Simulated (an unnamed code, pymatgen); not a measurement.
**What cell gives these lines?**

The list is the powder pattern of one crystalline phase, taken with Cu Kα (mean) X-rays, λ = 1.54184 Å. Its formula is Be3Bi. Its calculated density is 6.56 g/cm³.

Simulated with pymatgen: kinematic powder X-ray diffraction, neutral independent atoms without anomalous dispersion, Lorentz-polarisation factor of an unpolarised beam without monochromator; isotropic B of 0.49 Å² (Bi) and 1.1 Å² (Be). Listed are all lines between 0° and 80°.

2θ in degrees (relative intensity): 22.748 (100), 32.390 (84), 39.947 (39), 46.461 (19), 52.334 (43), 57.773 (32), 67.809 (12), 72.548 (20), 77.166 (13)

**Task.** Index the lines, give the cell and say what the absences tell of the space group.

Take 1/d² = (2 sin θ/λ)² for each line. The values are whole multiples N of one number, 0.065443 Å⁻², so the metric is cubic with N = h² + k² + l².

| 2θ (°) | 1/d² (Å⁻²) | N | hkl | a = d√N (Å) |
| --- | --- | --- | --- | --- |
| 22.748 | 0.06544 | 1 | 100 | 3.9091 |
| 32.390 | 0.13089 | 2 | 110 | 3.9090 |
| 39.947 | 0.19633 | 3 | 111 | 3.9090 |
| 46.461 | 0.26177 | 4 | 200 | 3.9090 |
| 52.334 | 0.32722 | 5 | 210 | 3.9090 |
| 57.773 | 0.39266 | 6 | 211 | 3.9090 |
| 67.809 | 0.52355 | 8 | 220 | 3.9090 |
| 72.548 | 0.58899 | 9 | 221, 300 | 3.9090 |
| 77.166 | 0.65443 | 10 | 310 | 3.9090 |

Cell: a = 3.9090 Å; volume 59.7 Å³.

In the true structure no condition holds for general hkl: the lattice is primitive. The space group sets no further condition on zones or rows. Absences alone leave P23, Pm-3, P432, P-43m and Pm-3m; intensities must choose among them.

Z = ρV/(1.6605 M) = 6.56 × 59.7/(1.6605 × 236.02) = 1.00, so Z = 1.

Structure used (Be3Bi, Pm-3m (no. 221)):

```csv
site,atom,x,y,z
1a,Bi,0,0,0
3c,Be,1/2,1/2,0
```

A made-up structure: cell and coordinates come from a PBE relaxation of a made-up starting structure.

Run times and hardware (Be3Bi), all on 4 threads of Arm Neoverse V2, shared host:

| program | run | level | atoms | k-mesh | cutoff | wall time |
| --- | --- | --- | --- | --- | --- | --- |
| pymatgen | X-ray powder pattern | – | – | – | – | 1.1 s |
| unnamed code | cell relaxation | PBE | 4 | 7×7×7 | 420 eV | 1.4 s |

[Logs are printed without paths, hosts, clocks, repeated set-up lines and the standing remarks that a program may print on its own settings, such as how far it seeks lower states.]

[A formula made up here can match a known compound.]
